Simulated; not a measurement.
# Band gap of SnS (rocksalt (001) film, 3 layers) from density functionals to GW, part 2 of 2

Aim: the gap of SnS (rocksalt (001) film, 3 layers) at several levels of theory on one structure, with the time that each takes.

Density functionals, hybrids and G0W0, plane waves, PAW. Known limits of the many-body steps: finite bands, screening cutoff and k mesh; no spin-orbit coupling in G0W0; screening cutoff under 40 eV in some runs.

So far. Step 4 (HSE06 on the 4×4×1 mesh): Over mesh and listed points the gap is 0.666 eV, from k = (0.450, 0.000, 0.000) to k = (0.500, 0.000, 0.000). The least direct gap found is 0.680 eV, at k = (0.500, 0.000, 0.000). On the 4×4×1 mesh alone the same run gives 0.680 eV, so that mesh misses an edge of HSE06: 0.680 − 0.666 = +0.014 eV. HSE06 against PBEsol: 0.666 − 0.273 = +0.393 eV. The runs also differ in mesh (6×6×1 and 4×4×1) and occupations, so how much of this comes from the functional alone is not known.

In doubt: masses and optical values from hybrid runs of this build are listed as unsure (step 6), which bears on the screening that GW takes from such a start.

**6. G0W0@HSE06, 4×4×1 mesh, 214 empty bands, screening to 30 eV, PAW set soft_1 files**

This step: G0W0 on HSE06, plane waves, PAW; PAW set soft_1.

input.yaml

```yaml
crystal:
  lattice:
    - [4.1012193309, 0.0, 0.0]
    - [0.0, 4.1012193309, 0.0]
    - [0.0, 0.0, 34.2]
  atoms:
    - { symbol: Sn, position: [0.0, 0.0, 0.4192898877] }
    - { symbol: S, position: [0.5, 0.5, 0.4193366092] }
    - { symbol: Sn, position: [0.5, 0.5, 0.5] }
    - { symbol: S, position: [0.0, 0.0, 0.5] }
    - { symbol: Sn, position: [0.0, 0.0, 0.5807101123] }
    - { symbol: S, position: [0.5, 0.5, 0.5806633908] }
  periodic: [true, true, false]
kpoints:
  mp_grid: { grid: [4, 4, 1] }
hamiltonian:
  xc: hse06
  pseudopotentials: { kind: paw, paw: { folder: soft_1 } }
scf:
  occupations: { method: fixed }
gw:
  n_empty_bands: 214
  ecut_chi: 30
  qp_bands: [v2, c2]
  qp_kpoints: band_edges
  screening: { model: contour_deformation }
```

Run with:

```bash
dft run input.yaml --threads 8 --pin off --max-ram 17510MiB --backend cpu --events-out ev --progress --plain --runs-dir out
```

Numbers of over 12 decimals in the logs are rounded to 6 here.

Log:

```text
[...]
Crystal: 6 atoms, lattice volume = 575.244 Å³
Basis set: ecut = 420 eV, 11283 PW (Γ)
Bands: 36, of which v1, the nominal top of the filled ones, is band 30 counted from 1 (29 counted from 0)
Symmetry: 16 space group operations
[...]
k-points: 6 of 16
[...]
SCF iter   8: F=-20781.062360 eV  HF=-20781.062360 eV  |F-HF|=1.45e-7  |Δ(HF+E_count)|=   1.58e-5  Δρ=2.16e-5  dr2=1.85e-6  ethr=1.00e-7  ⟨swp⟩=3.5  Hψ=555  notcnv=0  defer=4
[...]
2    31     -3.4889    -7.7560    -3.0202   -11.0727  0.7281    -3.1858    -3.1925  root
     2    32     -3.3575    -8.4845    -2.9356   -11.7811  0.7260    -2.9861    -2.9965  root
     3    29     -5.4802   -15.9471     1.5814   -14.8637  0.7025    -4.9949    -4.9822  root
     3    30     -5.1073   -16.0347     1.4678   -15.1049  0.7126    -4.5826    -4.5692  root
     3    31     -2.6592    -8.2059    -3.0498   -11.6017  0.7157    -2.3041    -2.3132  root
     3    32     -2.4469    -8.1065    -3.0911   -11.5776  0.7197    -2.0539    -2.0668  root
[key lines of the parts left out:]
Free energy (F): -20794.504032 eV
Fermi energy:    -4.168554 eV
```

It took 3.9 min on 8 threads of Arm Neoverse V1, shared host; peak memory 8.1 GiB; 30 min of CPU time.

Numbers from this step:

```yaml
bands_summed: 244
plane_waves_in_the_screening_matrix: 207
g0w0_gap_over_the_corrected_points: 0.4385 eV
k_of_the_valence_top: 0, -0.5, 0
k_of_the_conduction_bottom: 0, -0.5, 0
starting_gap_on_the_mesh: 0.6796 eV
z_at_the_valence_top: 0.7227
z_at_the_conduction_bottom: 0.7281
least_direct_g0w0_gap_over_the_corrected_points: 0.4385 eV
```

Over 3 of 6 irreducible mesh points the G0W0 gap is 0.438 eV, direct, at k = (0.000, -0.500, 0.000). The HSE06 gap of this run on the mesh is 0.680 eV. The two states that bound the G0W0 gap lie that far apart at the start, so the correction of the gap is 0.438 − 0.680 = −0.242 eV. G0W0@HSE06 against G0W0@PBEsol with 491 bands: 0.438 − 0.257 = +0.181 eV. The runs also differ in empty bands (461 and 214) and screening cutoff (eV) (50.0 and 30), so how much of this comes from the start alone is not known.

**7. The ladder**

Each gap is the least one over the points named; times are wall times on shared hosts, not benchmarks. A G0W0 time includes the run's own self-consistent start. Runs with listed points see these and the mesh alone, so an edge that moves elsewhere is missed. Rows marked * are further runs, not shown as steps, whose inputs differ from the G0W0 step on the same start in the columns given; solver thresholds can differ too. Symmetry makes (0.500, 0.000, 0.000) and (0.000, -0.500, 0.000) one point.

| level | mesh | files, cutoff | bands summed, screening | points | gap (eV) | valence top | conduction bottom | least direct gap (eV) | time |
| --- | --- | --- | --- | --- | --- | --- | --- | --- | --- |
| PBEsol | 6×6×1 | soft_1 PAW, 420 eV | - | mesh and path | 0.273 | (0.450, 0.000, 0.000) | (0.500, 0.000, 0.000) | 0.289 | 6 s |
| PBEsol+SOC | 6×6×1 | soft_1 PAW, 420 eV | - | mesh and listed points | 0.174 | (0.500, 0.000, 0.000) | (0.500, 0.000, 0.000) | 0.174 | 26 s |
| HSE06 | 4×4×1 | soft_1 PAW, 420 eV | - | mesh and listed points | 0.666 | (0.450, 0.000, 0.000) | (0.500, 0.000, 0.000) | 0.680 | 74 s |
| G0W0@PBEsol* | 4×4×1 | soft_1 PAW, 420 eV | 223, 28 eV | 3 of 6 irreducible mesh points | 0.101 | (0.000, -0.500, 0.000) | (0.000, -0.500, 0.000) | 0.101 | 25 s |
| G0W0@PBEsol | 4×4×1 | soft_1 PAW, 420 eV | 491, 50 eV | 3 of 6 irreducible mesh points | 0.257 | (0.000, -0.500, 0.000) | (0.000, -0.500, 0.000) | 0.257 | 79 s |
| G0W0@HSE06 | 4×4×1 | soft_1 PAW, 420 eV | 244, 30 eV | 3 of 6 irreducible mesh points | 0.438 | (0.000, -0.500, 0.000) | (0.000, -0.500, 0.000) | 0.438 | 3.9 min |

**8. Results**

- PBEsol, over mesh and path: 0.273 eV
- PBEsol+SOC, over mesh and listed points: 0.174 eV
- HSE06, over mesh and listed points: 0.666 eV
- G0W0@PBEsol (491 bands, 4×4×1), over 3 of 6 irreducible mesh points: 0.257 eV
- G0W0@HSE06, over 3 of 6 irreducible mesh points: 0.438 eV
- known limits: finite bands, screening cutoff and k mesh; no spin-orbit coupling in G0W0; screening cutoff under 40 eV in some runs

What this shows: The rows run from 0.101 eV (G0W0@PBEsol (223 bands, 4×4×1)) to 0.666 eV (HSE06). They differ in mesh, bands and screening cutoff of G0W0 and the points over which the gap was sought as well as in level, so only pairs that share these are like for like. No two rows share mesh, files, cutoffs and edge points. G0W0@PBEsol (491 bands, 4×4×1) moves the gap of its own start on the mesh by 0.257 − 0.282 = −0.025 eV, between the same two levels. Over mesh and path, PBEsol puts the valence top at k = (0.450, 0.000, 0.000), where no G0W0 correction was computed. The G0W0 gap over the whole zone is therefore not known from this run; at its settings it can only be equal to or under the 0.257 eV found, and no correction is carried over from another point. For the start itself the gap is 0.273 eV over mesh and path and 0.282 eV on the mesh of the G0W0 run, in runs that differ in mesh (6×6×1 and 4×4×1) and occupations. G0W0@HSE06 moves the gap of its own start on the mesh by 0.438 − 0.680 = −0.242 eV, between the same two levels. Over mesh and listed points, HSE06 puts the valence top at k = (0.450, 0.000, 0.000), where no G0W0 correction was computed. The G0W0 gap over the whole zone is therefore not known from this run; at its settings it can only be equal to or under the 0.438 eV found, and no correction is carried over from another point. For the start itself the gap is 0.666 eV over mesh and listed points and 0.680 eV on the mesh of the G0W0 run. What spin-orbit coupling does to the G0W0 levels was not computed, so no sum with the G0W0 gap is formed. For G0W0@PBEsol: from 223 bands and 28 eV to 491 bands and 50 eV the gap moves by 0.257 − 0.101 = +0.156 eV; bands and screening cutoff rise together, so their parts are not told apart. Two runs can't test a law of convergence, so the limit is not known. The other G0W0 rows are shown at one basis each (244 bands), so their distance from the limit is not known here. The G0W0 runs are scalar-relativistic. No pair of G0W0 runs that differ in the mesh alone is shown (4×4×1 is a supercell whose nearest images lie 16 Å apart), so the error from the mesh is not known here. G0W0 is shown with one set of atomic data (soft_1 PAW), so the error from the files is not known here. A screening cutoff under 40 eV is crude: G0W0@HSE06 with 244 bands at 30 eV and G0W0@PBEsol with 223 bands at 28 eV.

[Paths, hosts, dates, memory and timing lines, banners, echoed tables and standing remarks are left out of the program output.]

[Logs are printed without paths, hosts, clocks, repeated set-up lines and the standing remarks that a program may print on its own settings, such as how far it seeks lower states.]

[Runs of the session that timed out or met a known fault of the program may be left out.]

[Cells called generated may have been cut or substituted from an entry of the Crystallography Open Database or the Materials Project.]

[Hosts, paths, dates, database ids (printed as entryN), source tags and the programs' standing remarks are cut or masked in the printed files.]
